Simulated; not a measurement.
**Current across vacuum gaps: Rh(111) / 4.0 Å vacuum / Rh(111) and others**

Aim: how fast does the conductance fall with the vacuum gap, starting from Rh(111) / 4.0 Å vacuum / Rh(111)?

Program: an electronic-structure code. Level of theory: plane-wave DFT, PBE, PAW files; density and current solved under bias between two reservoirs (Landauer), atoms on ideal sites; PAW set soft_1. Results are calculated unless marked as measured.

## 1. The starting structure

The cell holds 24 atoms: 24 Rh. Cell: a = 2.689 Å, b = 2.689 Å, c = 66.306 Å, α = 90.0°, β = 90.0°, γ = 120.0°. It derives from Rh. Regions: left lead, 12 atoms (12 Rh); right lead, 12 atoms (12 Rh). Vacuum lies along c.

## 2. Gap of 4.0 Å

The density is solved on a 8×8 mesh with one point along the slab's normal, since vacuum closes the cell; the transmission takes a finer 18×18 mesh, because tunnelling weighs small parts of the zone. The current is taken at 300 K, and the energy step of 0.036 eV resolves that Fermi function; the density is filled with the wider smearing of 0.1 eV, which the coarser mesh needs. The outer part of each lead acts as a reservoir.

input.yaml reads:

```yaml
crystal:
  lattice:
    - [2.6891977995, 0.0, 0.0]
    - [-1.3445988998, 2.3289136102, 0.0]
    - [0.0, 0.0, 66.3058577926]
  atoms:
    - { symbol: Rh, position: [0.0, 0.0, 0.1055713663] }
    - { symbol: Rh, position: [0.3333333333, 0.6666666667, 0.1386864014] }
    - { symbol: Rh, position: [0.6666666667, 0.3333333333, 0.1718014365] }
    - { symbol: Rh, position: [0.0, 0.0, 0.2049164716] }
    - { symbol: Rh, position: [0.3333333333, 0.6666666667, 0.2380315067] }
    - { symbol: Rh, position: [0.6666666667, 0.3333333333, 0.2711465418] }
    - { symbol: Rh, position: [0.0, 0.0, 0.3042615769] }
    - { symbol: Rh, position: [0.3333333333, 0.6666666667, 0.3373766121] }
    - { symbol: Rh, position: [0.6666666667, 0.3333333333, 0.3704916472] }
    - { symbol: Rh, position: [0.0, 0.0, 0.4036066823] }
    - { symbol: Rh, position: [0.3333333333, 0.6666666667, 0.4367217174] }
    - { symbol: Rh, position: [0.6666666667, 0.3333333333, 0.4698367525] }
    - { symbol: Rh, position: [0.3333333333, 0.6666666667, 0.5301632475] }
    - { symbol: Rh, position: [0.6666666667, 0.3333333333, 0.5632782826] }
    - { symbol: Rh, position: [0.0, 0.0, 0.5963933177] }
    - { symbol: Rh, position: [0.3333333333, 0.6666666667, 0.6295083528] }
    - { symbol: Rh, position: [0.6666666667, 0.3333333333, 0.6626233879] }
    - { symbol: Rh, position: [0.0, 0.0, 0.6957384231] }
    - { symbol: Rh, position: [0.3333333333, 0.6666666667, 0.7288534582] }
    - { symbol: Rh, position: [0.6666666667, 0.3333333333, 0.7619684933] }
    - { symbol: Rh, position: [0.0, 0.0, 0.7950835284] }
    - { symbol: Rh, position: [0.3333333333, 0.6666666667, 0.8281985635] }
    - { symbol: Rh, position: [0.6666666667, 0.3333333333, 0.8613135986] }
    - { symbol: Rh, position: [0.0, 0.0, 0.8944286337] }
kpoints:
  mp_grid: { grid: [8, 8, 1] }
hamiltonian:
  xc: pbe
  pseudopotentials: { kind: paw, paw: { folder: soft_1 } }
scf:
  occupations: { method: fermi_dirac, width: 0.1 }
  max_iter: 80
output:
  current_voltage:
    leads: [[5, 6], [17, 18]]
    bias: [0.4, 0.8]
    kmesh: [18, 18]
    de: 0.036
    electrode_ends: [11, 12]
  write_potential: true
  write_density: true
  volumetric_format: npy
  elf: true
```

The run is started by

```bash
dft run input.yaml --threads 4 --pin off --max-ram 15360MiB --backend cpu --events-out ev --progress --plain --runs-dir out
```

Numbers of over 12 decimals in the logs are rounded to 6 here.

The log of the run:

```text
Engine: dft, aarch64-unknown-linux-gnu
Pseudopotentials: kind: paw
Pseudopotential: Rh, paw, valence charge 17, recommended cutoff 420 eV (normal), soft_1/Rh.paw
Functional definition: PBE
  parameter kappa = 0.804
  parameter beta = 0.066725
  exchange = pbe_x(kappa = kappa, mu = beta*pi^2/3)
  correlation = pbe_c(beta = beta)
Crystal: 24 atoms, lattice volume = 415.268 Å³
Basis set: ecut = 420 eV, 8255 PW (Γ)
Bands: 245, of which v1, the nominal top of the filled ones, is band 204 counted from 1 (203 counted from 0)
Symmetry: 12 space group operations
Space group: P-3m1 (ITA 164), of the structure as read, at distance tolerance 7.5e-5 Å
k-points: 10 of 64
Non-local potential: Rh, projectors of the file, l = 0: 3, l = 1: 2, l = 2: 2, l = 3: 1
PAW form: soft (Blöchl's): semilocal exchange-correlation on the pseudo side does not see the compensation charge
PAW one-centre angular grid: Rh, 590 points (default); XC on 64 Gauss nodes
Initial density: superposition of atomic densities (neutral atoms: chi_scale 0, normalization atom)
Initial wavefunctions: pseudopotential atomic-orbital guess
Functional: x = pbe(κ = 0.804, μ = 0.219515), c = pbe(β = 0.066725)
SCF iter   1: F=—  HF=-153678.544577 eV  |F-HF|=—  |Δ(HF+E_count)|=         —  Δρ=9.59e-2  dr2=4.34e1  ethr=3.10e-3  ⟨swp⟩=6.2  Hψ=8352  notcnv=0  defer=41
preconditioner: auto → LDOS  [metal: Δε(μ)=0.018 eV  Ē_g=6.113 eV  σ=0.100 eV  W_gap=0.04  n_scr=98 (ndim 8)  ℏωp=26.8 eV  f_vac=0.182  D(μ)=36.43/eV (n_scr^D=450)  β→1.0]
SCF iter   2: F=—  HF=-153683.043986 eV  |F-HF|=—  |Δ(HF+E_count)|=    4.50e0  Δρ=1.14e-1  dr2=5.11e1  ethr=3.10e-3  ⟨swp⟩=3.0  Hψ=6331  notcnv=0  defer=90
SCF iter   3: F=—  HF=-153667.876410 eV  |F-HF|=—  |Δ(HF+E_count)|=    1.52e1  Δρ=1.47e-2  dr2=6.89e-1  ethr=3.10e-3  ⟨swp⟩=2.1  Hψ=5020  notcnv=0  defer=113
SCF iter   4: F=—  HF=-153667.699608 eV  |F-HF|=—  |Δ(HF+E_count)|=   1.77e-1  Δρ=2.75e-3  dr2=1.40e-1  ethr=1.69e-4  ⟨swp⟩=3.5  Hψ=5798  notcnv=0  defer=113
SCF iter   5: F=—  HF=-153667.682474 eV  |F-HF|=—  |Δ(HF+E_count)|=   1.71e-2  Δρ=9.90e-4  dr2=5.68e-3  ethr=3.42e-5  ⟨swp⟩=2.1  Hψ=3528  notcnv=0  defer=113
SCF iter   6: F=—  HF=-153667.682053 eV  |F-HF|=—  |Δ(HF+E_count)|=   4.21e-4  Δρ=3.04e-4  dr2=1.90e-3  ethr=1.39e-6  ⟨swp⟩=3.1  Hψ=4811  notcnv=0  defer=113
SCF iter   7: F=—  HF=-153667.682127 eV  |F-HF|=—  |Δ(HF+E_count)|=   7.46e-5  Δρ=1.53e-4  dr2=3.81e-4  ethr=4.66e-7  ⟨swp⟩=2.1  Hψ=3099  notcnv=0  defer=113
SCF iter   8: F=—  HF=-153667.682111 eV  |F-HF|=—  |Δ(HF+E_count)|=   1.62e-5  Δρ=6.12e-5  dr2=3.87e-5  ethr=9.35e-8  ⟨swp⟩=2.1  Hψ=3188  notcnv=0  defer=113
SCF iter   9: F=—  HF=-153667.682585 eV  |F-HF|=—  |Δ(HF+E_count)|=   4.74e-4  Δρ=1.79e-5  dr2=3.95e-6  ethr=9.49e-9  ⟨swp⟩=2.0  Hψ=3538  notcnv=0  defer=113
SCF iter  10: F=—  HF=-153667.682585 eV  |F-HF|=—  |Δ(HF+E_count)|=   2.61e-7  Δρ=7.42e-6  dr2=4.28e-7  ethr=9.69e-10  ⟨swp⟩=2.0  Hψ=3558  notcnv=0  defer=113
SCF iter  11: F=-153667.682585 eV  HF=-153667.682585 eV  |F-HF|=5.82e-8  |Δ(HF+E_count)|=   3.21e-8  Δρ=3.69e-6  dr2=9.09e-8  ethr=2.45e-11  ⟨swp⟩=12.0  Hψ=7889  notcnv=0
SCF 1 converged in 11 iterations: F = -153667.682585 eV  dr2 = 9.09e-8
  greatest PAW one-centre occupation: 1.000 electrons in one spin orbital (limit 2), on the Rh atom at site 21 (counted from 0), in its partial waves of l = 0
bias +0 V, iteration  1: dr2 4.44e-2 eV, mean Fermi level 16.7679 eV
bias +0 V, iteration  2: dr2 3.02e-3 eV, mean Fermi level 16.7685 eV
bias +0 V, iteration  3: dr2 5.93e-4 eV, mean Fermi level 16.7668 eV
bias +0 V, iteration  4: dr2 2.12e-5 eV, mean Fermi level 16.7689 eV
bias +0 V, iteration  5: dr2 5.15e-6 eV, mean Fermi level 16.7698 eV
bias +0 V, iteration  6: dr2 4.27e-7 eV, mean Fermi level 16.7700 eV
bias +0 V, iteration  7: dr2 5.26e-8 eV, mean Fermi level 16.7701 eV
bias +0.4 V, iteration  1: dr2 1.33e3 eV, mean Fermi level 16.7651 eV
bias +0.4 V, iteration  2: dr2 2.60e2 eV, mean Fermi level 16.7747 eV
bias +0.4 V, iteration  3: dr2 3.17e-1 eV, mean Fermi level 16.7678 eV
bias +0.4 V, iteration  4: dr2 2.00e-2 eV, mean Fermi level 16.7705 eV
bias +0.4 V, iteration  5: dr2 6.75e-4 eV, mean Fermi level 16.7710 eV
bias +0.4 V, iteration  6: dr2 3.01e-4 eV, mean Fermi level 16.7706 eV
bias +0.4 V, iteration  7: dr2 6.84e-5 eV, mean Fermi level 16.7708 eV
bias +0.4 V, iteration  8: dr2 7.02e-7 eV, mean Fermi level 16.7708 eV
bias +0.4 V, iteration  9: dr2 3.09e-7 eV, mean Fermi level 16.7708 eV
bias +0.4 V, iteration 10: dr2 6.66e-8 eV, mean Fermi level 16.7708 eV
bias +0.8 V, iteration  1: dr2 2.58e-1 eV, mean Fermi level 16.7729 eV
bias +0.8 V, iteration  2: dr2 1.33e-2 eV, mean Fermi level 16.7726 eV
bias +0.8 V, iteration  3: dr2 1.60e-3 eV, mean Fermi level 16.7724 eV
bias +0.8 V, iteration  4: dr2 5.40e-5 eV, mean Fermi level 16.7720 eV
bias +0.8 V, iteration  5: dr2 1.75e-5 eV, mean Fermi level 16.7721 eV
bias +0.8 V, iteration  6: dr2 6.60e-6 eV, mean Fermi level 16.7720 eV
bias +0.8 V, iteration  7: dr2 3.07e-7 eV, mean Fermi level 16.7720 eV
bias +0.8 V, iteration  8: dr2 1.33e-8 eV, mean Fermi level 16.7720 eV
transmission: 145 of 1443 steps passed
transmission: 289 of 1443 steps passed
[...]
transmission: 1517 of 1517 steps passed
WARN: The output density's exchange-correlation potential varies sharply where the density is thin. Do not read a vacuum level from v_tot or v_xc, or from such a field of the output density. On a cell that repeats whose density bears no net charge and no dipole along the vacuum's axis use v_es (v_loc + v_h of the components); under efield.dipole_correction with no amplitude use v_es + v_field, which holds any externa [...]
SCF converged after 11 iterations
Free energy (F): -153667.682585 eV
Harris-Foulkes:  -153667.682585 eV  (|F-HF|=5.82e-8)
Internal energy: -153666.401279 eV  (E = F + TS)
E sigma→0 (E₀):  -153667.041932 eV
Entropy (-TS):   -1.281306 eV (-53.388 meV/atom)
Fermi energy:    16.766805 eV
--- Per-component energies (eV) ---
  E_band       = -4307.385142
  E_kinetic    = 12893.292448
  E_local      = -773824.259351  (includes V_loc(G=0)·N_el)
  E_nonlocal   = 7161.839768
  E_hartree    = 381236.351530
  E_xc         = -4840.273380
  E_vxc        = -6073.614240  (∫ρ·V_xc dr)
  E_paw        = -86481.537686  (= ΣΔE_a)
  E_vpaw       = -6937.322347  (= ΣTr[D̂ρ^β])
  E_aug_tail   = 0.001916  (compensation charges beyond the density's cutoff)
  E_ewald      = 310188.183476
  E_smearing   = -1.281306  (= −TS)
  E_closure    = -0.000000  (closes the sum)
  Σ components = -153667.682585   (vs F -153667.682585, Δ=0.00e0)
--- Band table (eV; the first three rows and the last of 10) ---
  k-point 0: bands = [... 200 lower, 15.7474, 15.7474, 15.8186, 15.8186, 15.8194, 15.8194, 15.9072, 15.9898, ... 37 higher]
  k-point 1: bands = [... 200 lower, 15.5680, 15.6037, 15.6047, 15.6943, 15.7149, 15.8002, 15.8013, 15.8403, ... 37 higher]
  k-point 2: bands = [... 200 lower, 15.7936, 15.7939, 15.7945, 15.9015, 15.9281, 15.9298, 16.0548, 16.0575, ... 37 higher]
  k-point 9: bands = [... 200 lower, 16.9171, 16.9191, 16.9648, 16.9736, 17.0914, 17.0936, 17.1025, 17.1083, ... 37 higher]
--- Current–voltage curve ---
  leads      : [5, 6] from 7.00 to 31.15 and [17, 18] from 35.15 to 59.31 Å, reservoirs outside 22.37 and 43.94
  electrodes : end at 31.15 and 35.15 Å
  density    : 257 bands, filled at a thermal energy of 1.000e-1 eV; current at 300 K
  bias (V)   current (A)   every other point   every other energy   edges, levels   drop (V)   electrons moved   misfit (meV)   iterations
        +0      0.0000e0            0.0000e0             0.0000e0        0.0000e0     +0.000            0.00e0           25.2   7
      +0.4     1.1137e-5           1.1393e-5            1.1147e-5       5.2770e-8     +0.354           6.01e-3           27.2   10
      +0.8     1.9922e-5           2.0818e-5            1.9954e-5       1.2366e-8     +0.715           1.20e-2           29.3   8
  At 0 V the conductance is 3.1066e-5 S, 4.9604e14 S/m².
```

Elapsed: 7.3 min, on 4 threads of Arm Neoverse V1, shared host; peak memory 3.5 GiB.

Numbers from this step:

```yaml
free_energy: -153667.6826 eV
energy_at_zero_smearing: -153667.0419 eV
fermi_energy: 16.77 eV
conductance_at_0_v: 4.96e14 S/m²
conductance_at_0_v_per_cell: 0.4010 G₀
current_at_0p4_v: 1.11e-5 A
voltage_drop_at_0p4_v: 0.3539 V
current_at_0p8_v: 1.99e-5 A
voltage_drop_at_0p8_v: 0.7146 V
cell_area: 6.263 Å²
i_v_at_the_lowest_positive_bias_per_cell: 0.3593 G₀
```

Cell area 6.263 Å². Table of current through one cell, I by bias:

```tsv
bias (V)	current through one cell, I (μA)
0.000	0
0.400	11.1
0.800	19.9
```

Curves for up to five of the biases; the window between the two Fermi levels is ±V/2. The transmission per spin, zone mean by energy, zero at the mean Fermi level; read off at these points:

```tsv
energy (eV)	0 V	0.4 V	0.8 V
-0.684	-	-	0.322
-0.648	-	-	0.307
-0.612	-	-	0.292
-0.576	-	-	0.276
-0.540	-	-	0.273
-0.504	-	-	0.277
-0.468	-	0.319	0.293
-0.432	-	0.306	0.280
-0.396	-	0.303	0.319
-0.360	-	0.323	0.336
-0.324	-	0.338	0.364
-0.288	0.391	0.365	0.353
-0.252	0.384	0.352	0.337
-0.216	0.374	0.365	0.335
-0.180	0.372	0.390	0.341
-0.144	0.380	0.376	0.346
-0.108	0.379	0.363	0.349
-0.072	0.380	0.348	0.363
-0.036	0.372	0.341	0.380
0.000	0.397	0.370	0.385
0.036	0.423	0.349	0.345
0.072	0.422	0.364	0.312
0.108	0.399	0.348	0.302
0.144	0.386	0.353	0.292
0.180	0.414	0.363	0.282
0.216	0.370	0.360	0.288
0.252	0.358	0.337	0.313
0.288	0.355	0.318	0.273
0.324	-	0.305	0.245
0.360	-	0.306	0.245
0.396	-	0.286	0.254
0.432	-	0.276	0.257
0.468	-	0.263	0.250
0.504	-	-	0.248
0.540	-	-	0.244
0.576	-	-	0.245
0.612	-	-	0.242
0.648	-	-	0.240
0.684	-	-	0.242
```

The open channels of the leads at 0 V, zone mean by energy, zero at the Fermi level:

```tsv
energy (eV)	channels left	channels right
-0.288	1.74	1.74
-0.252	1.69	1.69
-0.216	1.69	1.69
-0.180	1.63	1.63
-0.144	1.63	1.63
-0.108	1.69	1.69
-0.072	1.65	1.65
-0.036	1.74	1.74
0.000	1.78	1.78
0.036	1.78	1.78
0.072	1.83	1.83
0.108	1.91	1.91
0.144	1.96	1.96
0.180	1.89	1.89
0.216	1.96	1.96
0.252	1.93	1.93
0.288	1.98	1.98
```

The Hartree potential energy less that at 0 V, planar mean by z:

```tsv
z (Å)	0.4 V (eV)	0.8 V (eV)
0	-0.00228	-6.3e-4
2	0.0723	0.148
4	0.147	0.296
6	0.200	0.400
8	0.200	0.400
10	0.198	0.398
12	0.196	0.393
14	0.194	0.389
16	0.194	0.389
18	0.193	0.387
20	0.189	0.380
22	0.182	0.367
24	0.176	0.356
26	0.170	0.342
28	0.170	0.342
30	0.167	0.330
32	0.151	0.292
34	-0.132	-0.266
36	-0.170	-0.343
38	-0.174	-0.351
40	-0.172	-0.349
42	-0.183	-0.368
44	-0.187	-0.371
46	-0.188	-0.376
48	-0.185	-0.374
50	-0.186	-0.375
52	-0.189	-0.380
54	-0.192	-0.386
56	-0.196	-0.392
58	-0.198	-0.396
60	-0.199	-0.397
62	-0.160	-0.317
64	-0.0882	-0.172
66	-0.0137	-0.0233
```

ELF in the ca plane at fractional y = 0.000, with atoms of Rh within 0.2 Å of it. It is the smooth field of the valence electrons, not physical close to the nuclei.

Ten even steps from '0' (0.00) to '9' (0.74), each cell a mean:
```
33222233334899733333222233334799842100000000
33222233333677533333222233233577632100000000
44333344333344333344333344323344322110000000
65333455423333332455333355423333332110000000
54333355323333332454333355323233332110000000
33222333333466433333322333233466532100000000
33222233333798633333222233334788742100000000
33222233334899733333222233334799842100000000
```
Columns run along c (16.0 Å, from fractional 0.73 to 0.97 of the cell), rows up along a (2.7 Å). Atoms in or near the plane, at fractional coordinates: Rh at (0.80, 0.00), Rh at (0.89, 0.00).

Valence density in the ca plane at fractional y = 0.000, with atoms of Rh within 0.2 Å of it. It is the smooth field of the valence electrons, not physical close to the nuclei.

Ten steps, logarithmic in the rise over the least value, from '0' (0 e/Å³) to '9' (13 e/Å³), each cell a mean:
```
22211222224899742222211222224799841000000000
33222333223677532333222233323677631000000000
44322344322344322344322344322344321000000000
55433455422232222455433455422222210000000000
55323455322333222455433455422233211000000000
43322343323566432344322344323566521000000000
22222222224798742222222222224788741000000000
22211222225899842222211222225899842000000000
```
Columns run along c (16.0 Å, from fractional 0.73 to 0.97 of the cell), rows up along a (2.7 Å). Atoms in or near the plane, at fractional coordinates: Rh at (0.80, 0.00), Rh at (0.89, 0.00).

Electrostatic potential energy in the ca plane at fractional y = 0.000, with atoms of Rh within 0.2 Å of it. With pseudopotentials it is smooth inside the atoms' cores, unlike the true potential.

Ten even steps from '0' (-53 eV) to '9' (22 eV), each cell a mean:
```
99999999996100279999999999997200179999999999
88999888998422589888999988898522589999999999
66899766899867899866899866899877899999999999
45788645799999998755788755799999999999999999
56898756799888899755798755799988899999999999
77899877898644689877899877898644689999999999
89999999997200379999999999997300379999999999
99999999996100169999999999996100169999999999
```
Columns run along c (16.0 Å, from fractional 0.73 to 0.97 of the cell; values clipped at the 3rd and 97th percentile), rows up along a (2.7 Å). Atoms in or near the plane, at fractional coordinates: Rh at (0.80, 0.00), Rh at (0.89, 0.00).

I/V at 0.4 V is 0.3593 G0 per cell.

By hand: at 0.8 V the transmission averages 0.320 per spin between −V/2 and V/2, so I ≈ G0 T V = 7.748×10⁻⁵ S × 0.320 × 0.8 V = 2.0e-5 A, against 2.0e-5 A from the program's sum.

[end of part 1 of 2]

[Logs are printed without paths, hosts, clocks, repeated set-up lines and the standing remarks that a program may print on its own settings, such as how far it seeks lower states.]

[Hosts, paths, dates, database ids (printed as entryN), source tags and the programs' standing remarks are cut or masked in the printed files.]
